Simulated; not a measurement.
## Stack of 1T-CaCl2 under WGe2As4, shifted by two thirds of the diagonal in a perpendicular field

Wanted: the out-of-plane response of the stack of 1T-CaCl2 under WGe2As4, shifted by two thirds of the diagonal. A positive field points along +c.

Calculated with an electronic-structure code; plane-wave DFT, PBE-D3(BJ), built-in PAW.

**1. The structure**

The cell holds 10 atoms: 2 Cl, 1 Ca, 4 As, 2 Ge and 1 W. Cell: a = 3.746 Å, b = 3.746 Å, c = 62.376 Å, α = 90.0°, β = 90.0°, γ = 120.0°. Regions: layer 1: 1T-CaCl2, 3 atoms (2 Cl and 1 Ca); layer 2: WGe2As4, 7 atoms (4 As, 2 Ge and 1 W). Vacuum lies along c.

**2. Relaxing the slab**

The starting cell is a guess, so the in-plane lattice and the atoms are relaxed first, with the slab cut off from its images along the normal.

File input.yaml:

```yaml
crystal:
  lattice:
    - [3.746226, 0.0, 0.0]
    - [-1.873113, 3.2443268843, 0.0]
    - [0.0, 0.0, 62.3757859674]
  atoms:
    - { symbol: Cl, position: [0.6666666667, 0.3333333333, 0.3743439804] }
    - { symbol: Ca, position: [0.0, 0.0, 0.4003742268] }
    - { symbol: Cl, position: [0.3333333333, 0.6666666667, 0.4264044733] }
    - { symbol: As, position: [0.6666666667, 0.3333333333, 0.4753016527] }
    - { symbol: Ge, position: [0.0, 0.0, 0.4891371281] }
    - { symbol: As, position: [0.0, 0.0, 0.5263310482] }
    - { symbol: W, position: [0.6666666667, 0.3333333333, 0.5504788362] }
    - { symbol: As, position: [0.0, 0.0, 0.5746266242] }
    - { symbol: Ge, position: [0.0, 0.0, 0.6118205443] }
    - { symbol: As, position: [0.6666666667, 0.3333333333, 0.6256560196] }
  periodic: [true, true, false]
kpoints:
  mp_grid: { grid: [12, 12, 1] }
hamiltonian:
  xc: pbe
  dispersion: d3bj
scf:
  occupations: { method: fermi_dirac, width: 0.05 }
  convergence: { dr2_threshold: 1.0e-09 }
relax:
  f_tol: 0.004
  max_steps: 90
  cell: {}
output:
  write_potential: true
  write_density: true
  volumetric_format: npy
```

The run is started by

```console
dft run input.yaml --threads 4 --pin off --max-ram 12288MiB --backend cpu --events-out ev --progress --plain --runs-dir out
```

Numbers of over 12 decimals in the logs are rounded to 6 here.

Log:

```text
Warning: relax.cell: scf.convergence.dr2_threshold = 1e-9 eV is looser than the 1.51688447503e-10 eV advised for a relaxation that steers and ends on the stress (1e-10 eV for each atom of the cell: 10, times the square of relax.cell.stress_2d_tol = 0.05 N/m over 25.7 Å (the atoms' height at the walk's start and 5 Å past either face), 1.947e-2 GPa, over a crystal's default 0.05). What an SCF threshold leaves in a stress goes as its square root, and in the free energy as the threshold itself, and one threshold admits the most on a small cell: [figures from the program's tests cut] Set scf.convergence.dr2_threshold to 1.51688447503e-10 eV or tighter. [rest of the remark cut]
Engine: dft, x86_64-unknown-linux-gnu
Pseudopotentials: kind: paw
Pseudopotential: Cl, paw, valence charge 7, recommended cutoff 420 eV (normal), Cl.paw
Pseudopotential: Ca, paw, valence charge 10, recommended cutoff 420 eV (normal), Ca.paw
Pseudopotential: As, paw, valence charge 15, recommended cutoff 420 eV (normal), As.paw
Pseudopotential: Ge, paw, valence charge 14, recommended cutoff 420 eV (normal), Ge.paw
Pseudopotential: W, paw, valence charge 14, recommended cutoff 420 eV (normal), W.paw
Functional definition: PBE
  parameter kappa = 0.804
  parameter beta = 0.066725
  exchange = pbe_x(kappa = kappa, mu = beta*pi^2/3)
  correlation = pbe_c(beta = beta)
Crystal: 10 atoms, lattice volume = 758.114 Å³
Basis set: ecut = 420 eV, 14849 PW (Γ), exchange–correlation on 54×54×864 points (8 copies of the dense FFT grid, shifted against one another)
Bands: 76, of which v1, the nominal top of the filled ones, is band 63 counted from 1 (62 counted from 0)
Symmetry: 6 space group operations
Space group: P3m1 (ITA 156), of the structure as read, at distance tolerance 9.1e-5 Å
k-points: 19 of 144 (time reversal used)
Non-local potential: Cl, projectors of the file, l = 0: 2, l = 1: 2, l = 2: 2
Non-local potential: Ca, projectors of the file, l = 0: 3, l = 1: 2, l = 2: 2
Non-local potential: As, projectors of the file, l = 0: 2, l = 1: 2, l = 2: 3, l = 3: 1
Non-local potential: Ge, projectors of the file, l = 0: 2, l = 1: 2, l = 2: 3, l = 3: 1
Non-local potential: W, projectors of the file, l = 0: 3, l = 1: 2, l = 2: 2, l = 3: 1
PAW form: soft (Blöchl's): semilocal exchange-correlation on the pseudo side does not see the compensation charge
PAW one-centre angular grid: Cl, 110 points (default); XC on 64 Gauss nodes
PAW one-centre angular grid: Ca, 110 points (default); XC on 64 Gauss nodes
PAW one-centre angular grid: As, 590 points (default); XC on 64 Gauss nodes
PAW one-centre angular grid: Ge, 590 points (default); XC on 64 Gauss nodes
PAW one-centre angular grid: W, 590 points (default); XC on 64 Gauss nodes
Initial density: superposition of atomic densities (neutral atoms: chi_scale 0, normalization atom), corrected by the library's trained network
Initial wavefunctions: pseudopotential atomic-orbital guess
Functional: x = pbe(κ = 0.804, μ = 0.219515), c = pbe(β = 0.066725)
SCF iter   1: F=—  HF=-42384.023617 eV  |F-HF|=—  |Δ(HF+E_count)|=         —  Δρ=2.96e-3  dr2=9.14e-1  ethr=1.77e-3  ⟨swp⟩=18.2  Hψ=9863  notcnv=0  defer=35
preconditioner: auto → LDOS  [insulator: Δε(μ)=0.347 eV  Ē_g=9.099 eV  σ=0.050 eV  W_gap=0.93  n_scr=106 (ndim 8)  ℏωp=9.5 eV  f_vac=0.696  D(μ)=0.07/eV (n_scr^D=2)  ε∞_Penn≈2.1  β→1.0]
SCF iter   2: F=—  HF=-42385.842924 eV  |F-HF|=—  |Δ(HF+E_count)|=    1.82e0  Δρ=2.13e-2  dr2=1.67e2  ethr=7.26e-4  ⟨swp⟩=8.5  Hψ=3625  notcnv=0  defer=87  recentre
SCF iter   3: F=—  HF=-42383.995327 eV  |F-HF|=—  |Δ(HF+E_count)|=    1.85e0  Δρ=2.22e-3  dr2=6.09e-1  ethr=7.26e-4  ⟨swp⟩=5.0  Hψ=2807  notcnv=0  defer=71
SCF iter   4: F=—  HF=-42383.961888 eV  |F-HF|=—  |Δ(HF+E_count)|=   3.34e-2  Δρ=1.37e-3  dr2=2.51e-1  ethr=4.83e-4  ⟨swp⟩=2.7  Hψ=2161  notcnv=0  defer=99
SCF iter   5: F=—  HF=-42383.944322 eV  |F-HF|=—  |Δ(HF+E_count)|=   1.76e-2  Δρ=6.02e-4  dr2=8.84e-2  ethr=1.99e-4  ⟨swp⟩=3.0  Hψ=2128  notcnv=0  defer=97
SCF iter   6: F=—  HF=-42383.939694 eV  |F-HF|=—  |Δ(HF+E_count)|=   4.63e-3  Δρ=3.81e-4  dr2=6.35e-2  ethr=7.02e-5  ⟨swp⟩=1.9  Hψ=1588  notcnv=0  defer=95
SCF iter   7: F=—  HF=-42383.937347 eV  |F-HF|=—  |Δ(HF+E_count)|=   2.35e-3  Δρ=3.66e-4  dr2=4.90e-2  ethr=5.04e-5  ⟨swp⟩=1.8  Hψ=1631  notcnv=0  defer=95
SCF iter   8: F=—  HF=-42383.935756 eV  |F-HF|=—  |Δ(HF+E_count)|=   1.59e-3  Δρ=2.90e-4  dr2=4.10e-2  ethr=3.89e-5  ⟨swp⟩=2.0  Hψ=1728  notcnv=0  defer=91
SCF iter   9: F=—  HF=-42383.932641 eV  |F-HF|=—  |Δ(HF+E_count)|=   3.12e-3  Δρ=2.62e-4  dr2=2.63e-2  ethr=3.25e-5  ⟨swp⟩=2.0  Hψ=1619  notcnv=0  defer=91
SCF iter  10: F=—  HF=-42383.930996 eV  |F-HF|=—  |Δ(HF+E_count)|=   1.65e-3  Δρ=2.14e-4  dr2=1.57e-2  ethr=2.09e-5  ⟨swp⟩=1.8  Hψ=1545  notcnv=0  defer=91
SCF iter  11: F=—  HF=-42383.928251 eV  |F-HF|=—  |Δ(HF+E_count)|=   2.74e-3  Δρ=2.30e-4  dr2=1.26e-3  ethr=1.25e-5  ⟨swp⟩=3.3  Hψ=2260  notcnv=0  defer=84
SCF iter  12: F=—  HF=-42383.927827 eV  |F-HF|=—  |Δ(HF+E_count)|=   4.24e-4  Δρ=5.42e-5  dr2=6.04e-5  ethr=9.96e-7  ⟨swp⟩=3.2  Hψ=2448  notcnv=0  defer=76
SCF iter  13: F=—  HF=-42383.927783 eV  |F-HF|=—  |Δ(HF+E_count)|=   4.42e-5  Δρ=2.60e-5  dr2=7.03e-6  ethr=4.80e-8  ⟨swp⟩=3.0  Hψ=2398  notcnv=0  defer=76
SCF iter  14: F=—  HF=-42383.928051 eV  |F-HF|=—  |Δ(HF+E_count)|=   2.68e-4  Δρ=1.29e-5  dr2=4.46e-6  ethr=5.58e-9  ⟨swp⟩=3.0  Hψ=2396  notcnv=0  defer=77
SCF iter  15: F=—  HF=-42383.928051 eV  |F-HF|=—  |Δ(HF+E_count)|=   3.35e-7  Δρ=7.70e-6  dr2=6.85e-7  ethr=3.54e-9  ⟨swp⟩=2.9  Hψ=1958  notcnv=0  defer=77
SCF iter  16: F=—  HF=-42383.928051 eV  |F-HF|=—  |Δ(HF+E_count)|=   4.21e-7  Δρ=3.21e-6  dr2=6.61e-8  ethr=5.44e-10  ⟨swp⟩=2.9  Hψ=2099  notcnv=0  defer=77
SCF iter  17: F=—  HF=-42383.928052 eV  |F-HF|=—  |Δ(HF+E_count)|=   1.54e-7  Δρ=7.61e-7  dr2=5.40e-9  ethr=5.24e-11  ⟨swp⟩=3.1  Hψ=2513  notcnv=0  defer=77
SCF iter  18: F=-42383.928052 eV  HF=-42383.928052 eV  |F-HF|=1.16e-9  |Δ(HF+E_count)|=   1.50e-8  Δρ=2.39e-7  dr2=7.34e-10  ethr=1.00e-12  ⟨swp⟩=9.8  Hψ=11420  notcnv=0
[...]
relax step   6: F+E_penalty+E_count = -42384.95528260 eV  Δ(F+E_penalty+E_count) = -4.571e-4 eV  max|allowed force component| = 6.405e-3 eV/Å  Δτ_max = 0.0196 Å  P = -0.023 N/m  Ω = 740.836 Å³  energy of the carried Pulay correction = +7.095e-4 eV  fix = [c, alpha, beta]  reactions: c -0.000 N/m  (9 SCF iters, accepted)
[...]
relax step   7: F+E_penalty+E_count = -42384.95528785 eV  Δ(F+E_penalty+E_count) = -5.247e-6 eV  max|allowed force component| = 7.632e-3 eV/Å  Δτ_max = 0.0017 Å  P = +0.005 N/m  Ω = 740.815 Å³  energy of the carried Pulay correction = +7.103e-4 eV  fix = [c, alpha, beta]  reactions: c +0.000 N/m  (7 SCF iters, accepted)
[...]
relax step   8: F+E_penalty+E_count = -42384.95529446 eV  Δ(F+E_penalty+E_count) = -6.612e-6 eV  max|allowed force component| = 6.789e-4 eV/Å  Δτ_max = 0.0018 Å  P = -0.001 N/m  Ω = 740.790 Å³  energy of the carried Pulay correction = +7.114e-4 eV  fix = [c, alpha, beta]  reactions: c -0.000 N/m  (8 SCF iters, accepted)
Basis set: ecut = 420 eV, 14549 PW (Γ), exchange–correlation on 50×50×864 points (8 copies of the dense FFT grid, shifted against one another)
Initial wavefunctions: pseudopotential atomic-orbital guess (no wavefunctions were taken with the density)
iter 1 solved again at ethr=5.72e-6 eV; its pass at ethr=3.10e-3 eV (dr2=7.21e-3 eV) is discarded
SCF iter   1: F=—  HF=-42384.954477 eV  |F-HF|=—  |Δ(HF+E_count)|=         —  Δρ=1.29e-5  dr2=3.91e-7  ethr=5.72e-6  ⟨swp⟩=5.8  Hψ=14414  notcnv=0  defer=1
eigensolver tolerance schedule: the retry pair's looser diagonalisation over-reported the residual by 18436.82 of it (diagonalisation noise at an unbounded share of the residual, at the tolerance the schedule requests for it); recorded, not acted on — ethr = c·dr2/N_el stays at c = 1.0e-1
preconditioner: auto → LDOS  [insulator: Δε(μ)=0.421 eV  Ē_g=9.028 eV  σ=0.050 eV  W_gap=0.97  n_scr=106 (ndim 8)  ℏωp=9.6 eV  f_vac=0.685  D(μ)=0.04/eV (n_scr^D=2)  ε∞_Penn≈2.1  β→1.0]
SCF iter   2: F=—  HF=-42384.954646 eV  |F-HF|=—  |Δ(HF+E_count)|=   1.69e-4  Δρ=1.17e-5  dr2=1.57e-6  ethr=3.10e-10  ⟨swp⟩=6.4  Hψ=5885  notcnv=0  defer=1
SCF iter   3: F=—  HF=-42384.954646 eV  |F-HF|=—  |Δ(HF+E_count)|=   5.15e-7  Δρ=4.91e-6  dr2=5.51e-7  ethr=3.10e-10  ⟨swp⟩=3.5  Hψ=2931  notcnv=0  defer=1
SCF iter   4: F=—  HF=-42384.954646 eV  |F-HF|=—  |Δ(HF+E_count)|=   8.40e-8  Δρ=1.49e-6  dr2=3.51e-8  ethr=3.10e-10  ⟨swp⟩=3.0  Hψ=2209  notcnv=0  defer=1
SCF iter   5: F=—  HF=-42384.954646 eV  |F-HF|=—  |Δ(HF+E_count)|=   3.40e-9  Δρ=6.33e-7  dr2=1.88e-8  ethr=2.78e-11  ⟨swp⟩=3.1  Hψ=2646  notcnv=0  defer=1
SCF iter   6: F=—  HF=-42384.954646 eV  |F-HF|=—  |Δ(HF+E_count)|=   1.47e-9  Δρ=3.00e-7  dr2=4.73e-9  ethr=1.50e-11  ⟨swp⟩=2.4  Hψ=1790  notcnv=0  defer=1
SCF iter   7: F=-42384.954646 eV  HF=-42384.954646 eV  |F-HF|=8.00e-11  |Δ(HF+E_count)|=  2.18e-10  Δρ=1.47e-7  dr2=7.15e-10  ethr=1.00e-12  ⟨swp⟩=17.5  Hψ=11310  notcnv=0
SCF 9 converged in 7 iterations: F = -42384.954646 eV  dr2 = 7.15e-10
relax step   9: F+E_penalty+E_count = -42384.95464575 eV  Δ(F+E_penalty+E_count) = +6.487e-4 eV  max|allowed force component| = 6.393e-4 eV/Å  Δτ_max = 0.0000 Å  P = -0.005 N/m  Ω = 740.790 Å³  fix = [c, alpha, beta]  reactions: c -0.000 N/m  stress off target by 4.79e-3 N/m on what of the cell is left free  SCF on the basis re-selected at this cell (its energy is not comparable with the rows above)  (7 SCF iters)
basis re-selected at this cell: Δ(F+E_penalty+E_count) = +6.487e-4 eV, ΔP = -0.004 N/m vs the last step (what re-selecting the basis moved, of the pressure what is left beyond the Pulay correction that the steps carried, after the strain that the cell walked since its last selection, with what the two solves' SCF thresholds leave and, on support functions, any second-order correction that the steps lacked; it is no measure of the basis error at this ecutwfc). The dense FFT grid was sized anew with the basis: this SCF ran on 25×25×432 points, the steps before it on 27×27×432, so part of this shift can come from that change (see relax.cell in the input reference). [rest of the remark cut]
SCF converged after 7 iterations
Free energy (F): -42384.954646 eV
Harris-Foulkes:  -42384.954646 eV  (|F-HF|=8.00e-11)
Internal energy: -42384.953999 eV  (E = F + TS)
E sigma→0 (E₀):  -42384.954322 eV
Entropy (-TS):   -0.000647 eV (-0.065 meV/atom)
Fermi energy:    -4.545545 eV
--- Per-component energies (eV) ---
  E_band       = -3398.511928
  E_kinetic    = 1688.107616
  E_local      = -1207473.690436  (includes V_loc(G=0)·N_el)
  E_nonlocal   = -1721.489404
  E_hartree    = 602546.536852
  E_xc         = -1087.455776
  E_vxc        = -1101.624850  (∫ρ·V_xc dr)
  E_paw        = -22121.339123  (= ΣΔE_a)
  E_vpaw       = 117.102696  (= ΣTr[D̂ρ^β])
  E_aug_tail   = 0.000681  (compensation charges beyond the density's cutoff)
  E_ewald      = 585787.496686
  E_disp       = -3.121096  (pairwise vdW)
  E_smearing   = -0.000647  (= −TS)
  E_closure    = 0.000000  (closes the sum)
  Σ components = -42384.954646   (vs F -42384.954646, Δ=0.00e0)
--- Forces (eV/Å), atoms counted from 1 ---
  atom   1  Cl     0.00000000     0.00000000    -0.00024017
  atom   2  Ca     0.00000000    -0.00000000    -0.00056039
  atom   3  Cl     0.00000000    -0.00000000     0.00051832
  atom   4  As    -0.00000000    -0.00000000     0.00063970
  atom   5  Ge     0.00000000    -0.00000000    -0.00040455
  atom   6  As     0.00000000    -0.00000000    -0.00029736
  atom   7  W      0.00000000    -0.00000000     0.00005958
  atom   8  As     0.00000000    -0.00000000     0.00018493
  atom   9  Ge    -0.00000000    -0.00000000    -0.00000079
  atom  10  As    -0.00000000    -0.00000000     0.00010461
  max |Σ_I F_I| component: 3.88e-6 eV/Å
--- 2D stress c σ (N/m, compression-positive) ---
       -0.004786       0.000000       0.000000
        0.000000      -0.004786      -0.000000
        0.000000      -0.000000      -0.000000
  P = ½ c Tr σ = -0.0048 N/m
--- Band table (eV; the first three rows and the last of 19) ---
  k-point 0: bands = [... 59 lower, -5.2268, -5.1666, -5.1666, -4.7705, -3.0358, -2.9894, -2.0244, -2.0168, ... 9 higher]
  k-point 1: bands = [... 59 lower, -5.5421, -5.4145, -5.3472, -4.7752, -2.6046, -2.5408, -2.1126, -2.0071, ... 9 higher]
  k-point 2: bands = [... 59 lower, -5.8320, -5.7518, -5.6217, -4.9823, -2.8596, -2.8064, -2.2766, -2.1602, ... 9 higher]
  k-point 18: bands = [... 59 lower, -7.3323, -6.5348, -5.8042, -4.9156, -4.3493, -3.9821, -2.9352, -2.7583, ... 9 higher]
  the weakly bound empty levels are not read free of the cell's end (no_gap_told)
--- Relaxed structure (8 steps of the walk, 8 accepted, 1 SCFs on fresh bases) ---
  F+E_penalty+E_count = -42384.95464575 eV   max|allowed force component| = 6.393e-4 eV/Å   (the final SCF, on the basis selected at the relaxed cell)
  cell:  # Å, volume = 740.7896 Å³
    - [3.703174, 0, 0]
    - [-1.851587, 3.207043, 0]
    - [0, 0, 62.3757859674]
  atoms:
    - { symbol: Cl, position: [0.666667, 0.333333, 0.370318] }
    - { symbol: Ca, position: [-2.3794448189223552e-17, -1.0581462215120224e-17, 0.395905] }
    - { symbol: Cl, position: [0.333333, 0.666667, 0.421399] }
    - { symbol: As, position: [0.666667, 0.333333, 0.471625] }
    - { symbol: Ge, position: [-2.182181896266403e-17, -6.636203762001184e-18, 0.490213] }
    - { symbol: As, position: [-2.11710187396206e-17, -5.334603315914317e-18, 0.529236] }
    - { symbol: W, position: [0.666667, 0.333333, 0.552392] }
    - { symbol: As, position: [-2.1875822064881277e-17, -6.744209966435678e-18, 0.575550] }
    - { symbol: Ge, position: [-2.1217345083632115e-17, -5.427256003937349e-18, 0.614595] }
    - { symbol: As, position: [0.666667, 0.333333, 0.633242] }
```

Run time: 3.9 min. Hardware: 4 threads of Intel Xeon Platinum 8375C at 2.90GHz (Ice Lake), shared host; peak memory 2 GiB; 15 min of CPU time.

The steps of the relaxation:

| step | energy less that of the first step (eV) | largest force component (eV/Å) | volume (Å³) |
| --- | --- | --- | --- |
| 1 | 0.0000 | 2.6483 | 758.11 |
| 2 | -0.8141 | 1.4622 | 746.63 |
| 3 | -1.0094 | 0.1959 | 739.43 |
| 4 | -1.0249 | 0.1039 | 742.53 |
| 5 | -1.0268 | 0.0558 | 740.88 |
| 6 | -1.0272 | 0.0064 | 740.84 |
| 7 | -1.0272 | 0.0076 | 740.81 |
| 8 | -1.0272 | 0.0007 | 740.79 |
| 9* | -1.0266 | 0.0006 | 740.79 |

Relaxation steps marked * repeat the geometry before them on a plane-wave basis chosen anew for their cell, so energy and pressure can jump there.

The run keeps the 6 symmetry operations that it works with, so distortions that break them were not tested.

```csv
cell as run,before,after,change
a (Å),3.746,3.703,-1.1 %
b (Å),3.746,3.703,-1.1 %
```

The atoms that moved most (Å, along periodic axes as changes of fractional coordinates times the final cell, across vacuum about the mean position):

```
atom     dx     dy      dz  length
As10  0.000  0.000   0.473   0.473
 Cl3  0.000  0.000  -0.312   0.312
 Ca2  0.000  0.000  -0.279   0.279
 Cl1  0.000  0.000  -0.251   0.251
 As4  0.000  0.000  -0.229   0.229
 As6  0.000  0.000   0.181   0.181
 Ge9  0.000  0.000   0.173   0.173
  W7  0.000  0.000   0.119   0.119
```

This step gave:

```yaml
energy_at_zero_smearing: -42384.9543 eV
```

The lattice constant a goes from 3.746 to 3.703 Å.

[end of part 1 of 4]

[Logs are printed without paths, hosts, clocks, repeated set-up lines and the standing remarks that a program may print on its own settings, such as how far it seeks lower states.]

[Hosts, paths, dates, database ids (printed as entryN), source tags and the programs' standing remarks are cut or masked in the printed files.]

[Maps of the electrostatic potential energy from the program leave out the sawtooth potential of an applied field or a dipole correction, so their vacuum need not be flat; planar profiles and work functions include it.]
